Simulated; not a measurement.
# Simulated STM of Rh(321), part 2 of 3

What would an STM show on Rh(321) at several biases?

Plane-wave DFT, PBE, built-in PAW (the session's first sound run).

So far, work function, upper face (eV): step 2 (relaxing the slab) 4.71.

### 3. Images and spectra

This step: plane-wave DFT, PBE, built-in PAW; Tersoff-Hamann images.

In the Tersoff-Hamann model the current follows the density of the states between the Fermi level and the bias, at the tip's place. That density is a faint tail, so the mesh is dense, empty bands are added and converged tightly, and narrow windows give the spectrum.

Contents of input.yaml:

```yaml
crystal:
  lattice:
    - [4.65403051, 0.0, 0.0]
    - [-1.5513435, 5.80459588, 0.0]
    - [0.0, 0.0, 25.6325381138]
  atoms:
    - { symbol: Rh, position: [0.28571429, 0.35714286, 0.3316097673] }
    - { symbol: Rh, position: [0.71428571, 0.14285714, 0.3514203829] }
    - { symbol: Rh, position: [0.14285714, 0.92857143, 0.3712309985] }
    - { symbol: Rh, position: [0.57142857, 0.71428571, 0.3910416142] }
    - { symbol: Rh, position: [0.0, 0.5, 0.4108522298] }
    - { symbol: Rh, position: [0.42857143, 0.28571429, 0.4306628454] }
    - { symbol: Rh, position: [0.8565134477, 0.0671726542, 0.4507740498] }
    - { symbol: Rh, position: [0.2837044685, 0.8530641021, 0.4712276069] }
    - { symbol: Rh, position: [0.7127069147, 0.6381029934, 0.4904404124] }
    - { symbol: Rh, position: [0.1432885287, 0.4285896912, 0.5110141801] }
    - { symbol: Rh, position: [0.5713674625, 0.2139261667, 0.5297094692] }
    - { symbol: Rh, position: [-0.0013341551, -0.0001765743, 0.5494297436] }
    - { symbol: Rh, position: [0.4280795044, 0.7827513934, 0.5703333766] }
    - { symbol: Rh, position: [0.8568460442, 0.5633757326, 0.5919287569] }
    - { symbol: Rh, position: [0.2837149516, 0.3534603518, 0.6112579981] }
    - { symbol: Rh, position: [0.7130708098, 0.1371601215, 0.6294439887] }
    - { symbol: Rh, position: [0.1394680299, 0.9244516331, 0.647642348] }
    - { symbol: Rh, position: [0.5695374521, 0.7163531618, 0.6656224995] }
kpoints:
  mp_grid: { grid: [14, 10, 1] }
hamiltonian:
  xc: pbe
scf:
  occupations: { method: fermi_dirac, width: 0.05 }
  convergence: { dr2_threshold: 1.0e-09 }
  n_extra_bands: 34
efield:
  axis: 3
  dipole_correction: true
  ramp_position: 0.97
  ramp_width: 0.06
output:
  band_densities:
    - { e_range: [-0.05, 0] }
    - { e_range: [-0.4, 0] }
    - { e_range: [-1.2, 0] }
    - { e_range: [0, 0.05] }
    - { e_range: [0, 0.4] }
    - { e_range: [0, 1.2] }
    - { e_range: [-2.0, -1.8] }
    - { e_range: [-1.8, -1.6] }
    - { e_range: [-1.6, -1.4] }
    - { e_range: [-1.4, -1.2] }
    - { e_range: [-1.2, -1.0] }
    - { e_range: [-1.0, -0.8] }
    - { e_range: [-0.8, -0.6] }
    - { e_range: [-0.6, -0.4] }
    - { e_range: [-0.4, -0.2] }
    - { e_range: [-0.2, 0.0] }
    - { e_range: [0.0, 0.2] }
    - { e_range: [0.2, 0.4] }
    - { e_range: [0.4, 0.6] }
    - { e_range: [0.6, 0.8] }
    - { e_range: [0.8, 1.0] }
    - { e_range: [1.0, 1.2] }
    - { e_range: [1.2, 1.4] }
    - { e_range: [1.4, 1.6] }
    - { e_range: [1.6, 1.8] }
    - { e_range: [1.8, 2.0] }
  band_residual_tolerance: 0.0001
  dos: { projected: true, e_range: [-5, 4] }
  write_potential: true
  write_density: true
  volumetric_format: npy
```

Run with:

```sh
$ dft run input.yaml --threads 8 --pin off --max-ram 12288MiB --backend cpu --events-out ev --progress --plain --runs-dir out
```

Numbers of over 12 decimals in the logs are rounded to 6 here.

Output:

```text
[...]
Crystal: 18 atoms, lattice volume = 692.457 Å³
Basis set: ecut = 420 eV, 13461 PW (Γ)
Bands: 187, of which v1, the nominal top of the filled ones, is band 153 counted from 1 (152 counted from 0)
Symmetry: 1 space group operations
[...]
k-points: 72 of 140 (time reversal used)
[...]
SCF iter   1: F=—  HF=-115243.696965 eV  |F-HF|=—  |Δ(HF+E_count)|=         —  Δρ=5.99e-3  dr2=5.01e-1  ethr=1.77e-3  p=-0.008 e·Å  D=-2.16e-3 V/Å  ΔV_dip=0.06 eV  dr2_dipole=3.58e-3  V_vac-E_F(+/−)=4.55/4.50 eV  ⟨swp⟩=8.2  Hψ=61340  notcnv=0  defer=626
[...]
SCF iter  11: F=-115243.687129 eV  HF=-115243.687129 eV  |F-HF|=4.07e-10  |Δ(HF+E_count)|=   1.50e-9  Δρ=1.89e-7  dr2=3.10e-10  ethr=1.00e-12  p=-0.004 e·Å  D=-9.55e-4 V/Å  ΔV_dip=0.02 eV  dr2_dipole=1.14e-13  V_vac-E_F(+/−)=4.72/4.69 eV  ⟨swp⟩=19.2  Hψ=48233  notcnv=0
SCF 1 converged in 11 iterations: F = -115243.687129 eV  dr2 = 3.10e-10
[...]
NSCF: frozen V_eff on 42 k-points
efield: sawtooth ramp at fractional position 0.9700 (kept from the solve that this one continues, or follows in the run), width 0.0600; the density the first Hamiltonian is built on has a dipole p = -0.004 e·Å; the dipole correction subtracts the counter field D = -9.55e-4 V/Å, which shifts the + side's vacuum level by +0.02 eV against the − side's; the planar-averaged density in the ramp window peaks in size at 7.0e-7 e/Å³
WARN: The output density's exchange-correlation potential varies sharply where the density is thin. Do not read a vacuum level from v_tot or v_xc, or from such a field of the output density. On a cell that repeats whose density bears no net charge and no dipole along the vacuum's axis use v_es (v_loc + v_h of the components); under efield.dipole_correction with no amplitude use v_es + v_field, which holds any externa [...]
SCF converged after 11 iterations
Free energy (F): -115243.687129 eV
[...]
Internal energy: -115243.438717 eV  (E = F + TS)
E sigma→0 (E₀):  -115243.562923 eV
Entropy (-TS):   -0.248411 eV (-13.801 meV/atom)
Fermi energy:    4.961786 eV
Dipole field:    D = -0.000955 V/Å  (p = -0.003655 e·Å, saw-weighted, corrected)
Work function:   Φ+ = 4.7190 eV   Φ− = 4.6946 eV
[...]
--- Band table (eV; the first three rows and the last of 72) ---
  k-point 0: bands = [... 149 lower, 4.7743, 4.7895, 4.8617, 4.9215, 4.9925, 5.0084, 5.0983, 5.1375, ... 30 higher]
  k-point 1: bands = [... 149 lower, 4.7041, 4.7666, 4.8388, 4.8955, 4.9482, 5.1042, 5.1198, 5.1532, ... 30 higher]
  k-point 2: bands = [... 149 lower, 4.6589, 4.7446, 4.8273, 4.8918, 4.9626, 5.0530, 5.1154, 5.1672, ... 30 higher]
  k-point 71: bands = [... 149 lower, 4.8316, 4.9978, 5.0657, 5.1249, 5.1822, 5.2083, 5.2801, 5.2978, ... 30 higher]
--- Band densities, each state counted as filled ---
  window                                       electrons  max residual (eV)  cut levels
  e_range: [-0.05, 0]                           1.414286             3.5e-6           0
  e_range: [-0.4, 0]                           12.000000             3.5e-6           0
  e_range: [-1.2, 0]                           35.228571             3.5e-6           0
  e_range: [0, 0.05]                            1.300000             7.0e-6           0
  e_range: [0, 0.4]                            13.385714             2.9e-5           0
  e_range: [0, 1.2]                            29.257143             2.9e-5           0
  e_range: [-2, -1.8]                           5.342857             2.0e-6           0
  e_range: [-1.8, -1.6]                         5.942857             2.0e-6           0
  e_range: [-1.6, -1.4]                         5.400000             2.1e-6           0
  e_range: [-1.4, -1.2]                         5.500000             2.0e-6           0
  e_range: [-1.2, -1]                           5.971429             2.1e-6           0
  e_range: [-1, -0.8]                           5.785714             2.1e-6           0
  e_range: [-0.8, -0.6]                         5.342857             2.0e-6           0
  e_range: [-0.6, -0.4]                         6.128571             2.1e-6           0
  e_range: [-0.4, -0.2]                         5.885714             2.1e-6           0
  e_range: [-0.2, 0]                            6.114286             3.5e-6           0
  e_range: [0, 0.2]                             6.285714             2.3e-5           0
  e_range: [0.2, 0.4]                           7.100000             2.9e-5           0
  e_range: [0.4, 0.6]                           7.000000             2.9e-5           0
  e_range: [0.6, 0.8]                           5.200000             2.2e-5           0
  e_range: [0.8, 1]                             2.642857             2.5e-5           0
  e_range: [1, 1.2]                             1.028571             2.0e-5           0
  e_range: [1.2, 1.4]                           0.985714             2.4e-5           0
  e_range: [1.4, 1.6]                           0.957143             2.3e-5           0
  e_range: [1.6, 1.8]                           0.828571             2.3e-5           0
  e_range: [1.8, 2]                             1.085714             2.1e-5           0
```

The job ended after 8.7 min (8 threads of Arm Neoverse V1, shared host; peak memory 11 GiB).

In the SCF lines HF is the Harris–Foulkes energy and dr2 the Hartree energy of the density residual, in eV; the loop may stop once dr2 is under the threshold and the program's other checks hold. Hψ counts applications of the Hamiltonian.

Numbers from this step:

```
energy at zero smearing        : -115243.5629 eV
work function, upper face      : 4.719 eV
work function, lower face      : 4.695 eV
dipole along the normal        : -0.003655 e·Å
decay constant at -0.05 V      : 1.207 Å⁻¹
decay constant at -0.4 V       : 1.209 Å⁻¹
decay constant at -1.2 V       : 1.235 Å⁻¹
decay constant at +0.05 V      : 1.217 Å⁻¹
decay constant at +0.4 V       : 1.164 Å⁻¹
decay constant at +1.2 V       : 1.068 Å⁻¹
step between the vacuum levels : 0.02448 eV
```

Tip height over the top atom over a1 and a2. Constant current at the density 2.100e-06 e/Å^3, sample bias +0.05 V.

Ten even steps from '_' (3.02 Å) to '@' (3.81 Å):
```
****************##########******
************####%%%%%%%%%%######
##******######%%%%@@@@%%%%%%####
##******####%%%%@@@@@@@@@@%%%%##
##******##%%%%@@@@@@@@@@@@%%%%##
********##%%%%@@@@@@@@@@@@%%####
**++****##%%%%@@@@@@@@@@%%%%##**
++++++**##%%%%@@@@@@@@%%%%##****
====++++**##%%%%@@@@%%%%##****++
----==++**####%%%%%%%%##****++==
::::--==++**##########****++==--
..::::--==++**********++====--::
....::::--==++++++++++==--::::..
____..::----==========--::::..__
______..::------------::....____
____....::::::::::::::....______
__....::::::::::::::::....______
....::::::::::::::::::..........
::::--------------::::::::::..::
----==========------------------
====++++++======================
++++++++++++++++++++++++++++++++
********************************
```
Columns: a1 from 0 to 0.938; rows upwards: a2 from 0 to 0.978.

Tip height over the top atom over a1 and a2. Constant current at the density 2.606e-05 e/Å^3, sample bias +0.4 V.

Values in Å, 22 rows by 16 columns, each cell a mean:
```
3.51 3.51 3.51 3.51 3.50 3.50 3.51 3.52 3.54 3.55 3.56 3.56 3.56 3.55 3.53 3.52
3.56 3.55 3.55 3.55 3.55 3.56 3.57 3.60 3.62 3.64 3.65 3.65 3.64 3.62 3.60 3.58
3.59 3.58 3.57 3.57 3.58 3.61 3.63 3.67 3.69 3.71 3.72 3.72 3.70 3.68 3.65 3.62
3.61 3.59 3.58 3.59 3.61 3.64 3.68 3.72 3.75 3.77 3.77 3.77 3.74 3.71 3.67 3.64
3.60 3.58 3.58 3.60 3.63 3.67 3.72 3.76 3.79 3.80 3.81 3.79 3.77 3.73 3.68 3.64
3.59 3.57 3.57 3.60 3.64 3.69 3.74 3.78 3.81 3.82 3.82 3.80 3.77 3.72 3.67 3.62
3.55 3.53 3.55 3.58 3.63 3.69 3.74 3.78 3.81 3.82 3.81 3.79 3.75 3.70 3.64 3.59
3.50 3.49 3.51 3.56 3.61 3.67 3.73 3.76 3.79 3.79 3.78 3.76 3.71 3.66 3.59 3.54
3.43 3.43 3.46 3.52 3.58 3.64 3.69 3.73 3.75 3.75 3.74 3.70 3.65 3.59 3.53 3.47
3.35 3.36 3.40 3.46 3.53 3.59 3.64 3.68 3.69 3.69 3.67 3.63 3.58 3.51 3.44 3.38
3.26 3.28 3.33 3.40 3.47 3.53 3.58 3.61 3.62 3.61 3.59 3.54 3.48 3.41 3.34 3.28
3.16 3.19 3.25 3.32 3.39 3.45 3.49 3.52 3.53 3.52 3.49 3.44 3.37 3.30 3.23 3.18
3.07 3.10 3.17 3.24 3.31 3.36 3.40 3.42 3.43 3.41 3.37 3.32 3.26 3.19 3.12 3.08
3.00 3.04 3.10 3.16 3.22 3.27 3.31 3.32 3.32 3.30 3.26 3.21 3.15 3.08 3.03 3.00
2.97 3.00 3.06 3.11 3.16 3.20 3.22 3.23 3.22 3.20 3.16 3.12 3.07 3.02 2.98 2.96
2.98 3.02 3.06 3.10 3.14 3.16 3.17 3.17 3.15 3.13 3.10 3.06 3.03 2.99 2.97 2.96
3.04 3.07 3.11 3.14 3.16 3.17 3.16 3.15 3.13 3.11 3.08 3.06 3.04 3.02 3.01 3.01
3.12 3.15 3.18 3.20 3.21 3.21 3.20 3.18 3.15 3.13 3.11 3.10 3.09 3.08 3.08 3.09
3.22 3.24 3.27 3.28 3.28 3.27 3.25 3.23 3.21 3.19 3.18 3.18 3.17 3.17 3.18 3.19
3.31 3.33 3.35 3.35 3.35 3.34 3.32 3.30 3.29 3.28 3.28 3.28 3.28 3.28 3.29 3.30
3.40 3.41 3.42 3.42 3.42 3.41 3.39 3.39 3.38 3.39 3.39 3.40 3.40 3.39 3.39 3.40
3.48 3.48 3.48 3.48 3.47 3.47 3.47 3.47 3.48 3.49 3.50 3.51 3.50 3.50 3.49 3.48
```
Columns: a1 from 0 to 0.938; rows upwards: a2 from 0 to 0.978.

Tip height over the top atom over a1 and a2. Constant current at the density 2.534e-05 e/Å^3, sample bias -0.4 V.

Ten even steps from '_' (3.00 Å) to '@' (3.79 Å):
```
****************######**********
**********########%%##########**
############%%%%%%%%%%%%%%%%####
##########%%%%@@@@@@@@@@%%%%%%##
########%%%%@@@@@@@@@@@@@@%%%%##
########%%%%@@@@@@@@@@@@@@%%%%##
########%%@@@@@@@@@@@@@@%%%%####
****####%%%%@@@@@@@@@@@@%%%%##**
++****##%%%%@@@@@@@@@@%%%%##****
++++****##%%%%%%%%%%%%####**++++
====++****##%%%%%%####****++====
----==++****########**++++==----
::::--==++++******++++==----::..
....::--====++++======--::....__
____..::------------::::..______
____....::::::::::::::..________
____......::::::::......________
__........::::::::..........____
....::::::::::::::::::::::......
::::::------------------::::::::
------====================------
========++++++++++++++++++++====
++++++++++******************++++
```
Columns: a1 from 0 to 0.938; rows upwards: a2 from 0 to 0.978.

Tip height over the top atom over a1 and a2. Constant current at the density 5.620e-05 e/Å^3, sample bias -1.2 V.

Ten even steps from '0' (3.08 Å) to '9' (3.75 Å):
```
6666667777777766
7777777888888777
7777788899988887
7777889999999888
7778889999999888
7778899999999887
7777889999998877
6667889999988776
5566788999887765
4456778888776654
3345667777665443
2234556666554322
1123445554433211
0112334443321100
0011223322211000
0001122221110000
0011112221111000
1111222222211111
2222223333222222
3333333344333333
4444444455554444
5555555566665555
6666666677776666
```
Columns: a1 from 0 to 0.938; rows upwards: a2 from 0 to 0.978.

Density over a1 and a2. Constant height 3.5 Å over the top atom, sample bias +1.2 V.

Values in units of 1e-4 e/Å³, 22 rows by 16 columns, each cell a mean:
```
1.3 1.2 1.2 1.2 1.2 1.3 1.3 1.4 1.4 1.5 1.5 1.5 1.5 1.4 1.4 1.3
1.4 1.3 1.3 1.3 1.4 1.4 1.5 1.6 1.7 1.7 1.8 1.8 1.7 1.6 1.5 1.4
1.5 1.4 1.4 1.4 1.5 1.5 1.7 1.8 1.9 2.0 2.0 2.0 1.9 1.8 1.7 1.6
1.5 1.5 1.4 1.5 1.5 1.7 1.8 2.0 2.2 2.3 2.3 2.2 2.1 2.0 1.8 1.6
1.5 1.4 1.4 1.5 1.6 1.8 2.0 2.2 2.3 2.4 2.5 2.4 2.2 2.0 1.8 1.6
1.5 1.4 1.4 1.5 1.6 1.8 2.0 2.3 2.4 2.5 2.5 2.4 2.2 2.0 1.8 1.6
1.4 1.3 1.3 1.4 1.6 1.8 2.0 2.3 2.4 2.5 2.5 2.3 2.1 1.9 1.7 1.5
1.2 1.2 1.2 1.4 1.5 1.7 2.0 2.2 2.3 2.4 2.3 2.2 2.0 1.7 1.5 1.3
1.1 1.1 1.1 1.2 1.4 1.6 1.8 2.0 2.1 2.1 2.1 1.9 1.7 1.5 1.3 1.2
1.0 1.0 1.0 1.1 1.3 1.4 1.6 1.8 1.9 1.9 1.8 1.6 1.5 1.3 1.1 1.0
0.8 0.8 0.9 1.0 1.1 1.3 1.4 1.5 1.6 1.6 1.5 1.4 1.2 1.1 0.9 0.9
0.7 0.7 0.8 0.9 1.0 1.1 1.2 1.3 1.3 1.3 1.2 1.1 1.0 0.9 0.8 0.7
0.6 0.6 0.7 0.8 0.8 0.9 1.0 1.0 1.1 1.0 1.0 0.9 0.8 0.7 0.7 0.6
0.6 0.6 0.6 0.7 0.7 0.8 0.8 0.9 0.9 0.9 0.8 0.8 0.7 0.6 0.6 0.6
0.5 0.6 0.6 0.6 0.7 0.7 0.7 0.8 0.8 0.7 0.7 0.7 0.6 0.6 0.6 0.5
0.5 0.6 0.6 0.6 0.6 0.7 0.7 0.7 0.7 0.7 0.7 0.6 0.6 0.6 0.6 0.5
0.6 0.6 0.6 0.6 0.7 0.7 0.7 0.7 0.7 0.7 0.7 0.6 0.6 0.6 0.6 0.6
0.7 0.7 0.7 0.7 0.7 0.7 0.7 0.7 0.7 0.7 0.7 0.7 0.7 0.7 0.7 0.7
0.8 0.8 0.8 0.8 0.8 0.8 0.8 0.8 0.8 0.8 0.8 0.8 0.8 0.8 0.8 0.8
0.9 0.9 0.9 0.9 0.9 0.9 0.9 0.9 0.9 0.9 0.9 0.9 0.9 0.9 0.9 0.9
1.0 1.0 1.0 1.0 1.0 1.0 1.0 1.1 1.1 1.1 1.1 1.1 1.1 1.1 1.1 1.0
1.2 1.1 1.1 1.1 1.2 1.2 1.2 1.2 1.3 1.3 1.3 1.3 1.3 1.3 1.2 1.2
```
Columns: a1 from 0 to 0.938; rows upwards: a2 from 0 to 0.978.

Local density of states 4 A over the top atom against energy, zero at the Fermi level; values in e/(Å³ eV):

| energy (eV) | mean over the cell | over Rh (atom 18) |
| --- | --- | --- |
| -1.90 | 2.1e-6 | 3.0e-6 |
| -1.70 | 4.2e-6 | 5.7e-6 |
| -1.50 | 4.4e-6 | 6.5e-6 |
| -1.30 | 4.7e-6 | 6.5e-6 |
| -1.10 | 5.0e-6 | 7.3e-6 |
| -0.90 | 7.8e-6 | 1.2e-5 |
| -0.70 | 1.1e-5 | 1.6e-5 |
| -0.50 | 2.0e-5 | 3.5e-5 |
| -0.30 | 1.8e-5 | 3.5e-5 |
| -0.10 | 1.9e-5 | 3.9e-5 |
| -0.03 | 1.3e-5 | 2.2e-5 |
| 0.03 | 1.2e-5 | 2.5e-5 |
| 0.10 | 1.8e-5 | 3.6e-5 |
| 0.30 | 2.3e-5 | 4.7e-5 |
| 0.50 | 2.2e-5 | 4.8e-5 |
| 0.70 | 5.9e-5 | 1.1e-4 |
| 0.90 | 6.0e-5 | 1.0e-4 |
| 1.10 | 3.1e-5 | 4.9e-5 |
| 1.30 | 4.3e-5 | 7.1e-5 |
| 1.50 | 4.4e-5 | 7.2e-5 |
| 1.70 | 3.2e-5 | 4.8e-5 |
| 1.90 | 5.6e-5 | 8.7e-5 |

States from -0.05 to 0 eV. Table of planar mean of the window's density by height over the top atom:

| height over the top atom (Å) | planar mean of the window's density (e/Å³) |
| --- | --- |
| 1.50 | 3.0e-4 |
| 1.75 | 1.6e-4 |
| 2.00 | 8.4e-5 |
| 2.25 | 4.5e-5 |
| 2.50 | 2.4e-5 |
| 2.75 | 1.3e-5 |
| 3.00 | 7.1e-6 |
| 3.25 | 3.9e-6 |
| 3.50 | 2.1e-6 |
| 3.75 | 1.2e-6 |
| 4.00 | 6.3e-7 |
| 4.25 | 3.5e-7 |
| 4.50 | 1.9e-7 |
| 4.75 | 1.0e-7 |
| 5.00 | 5.7e-8 |
| 5.25 | 3.1e-8 |
| 5.50 | 1.7e-8 |
| 5.75 | 9.5e-9 |
| 6.00 | 5.2e-9 |
| 6.25 | 2.9e-9 |
| 6.50 | 1.6e-9 |
| 6.75 | 9.0e-10 |
| 7.00 | 5.0e-10 |

Projected DOS per atom over height of the atomic layer and energy from the Fermi level. Layers: Rh Rh Rh Rh Rh Rh Rh Rh Rh Rh Rh Rh Rh Rh Rh Rh Rh Rh from below.

Ten even steps from '_' (0.17 states/eV) to '@' (2.72 states/eV), each cell a mean:
```
____________________________________
____________________________________
____________________________________
____________________________________
____________________________________
____________________________________
____________________________________
::::::::::::::::::::::::::::::::::::
++**********####****####************
%%##******++====++++==++++++****##%%
@@%%##++====================++**##@@
%%**##++====================++****##
%%****++==========++==++====++****##
%%++**==++====--------==--++++**++##
@@##**++====--==----==--====++++##%%
%%%%**##**++++++****++++++**##**####
****##**++++**########**++++********
++**++****==++++++++++++==++**++++**
--++==++++================++++==++==
..======++==------------==++======--
..--++==++++====----====++++====--::
..::--++++##**++++++++**##++++==--..
```
Columns: height of the atomic layer (Å) from 8.5 to 17.1 (not evenly spaced); rows upwards: energy from the Fermi level (eV) from -4.97 to 3.92.

(Continued in part 3 of 3.)

[Logs are printed without paths, hosts, clocks, repeated set-up lines and the standing remarks that a program may print on its own settings, such as how far it seeks lower states.]

[Hosts, paths, dates, database ids (printed as entryN), source tags and the programs' standing remarks are cut or masked in the printed files.]
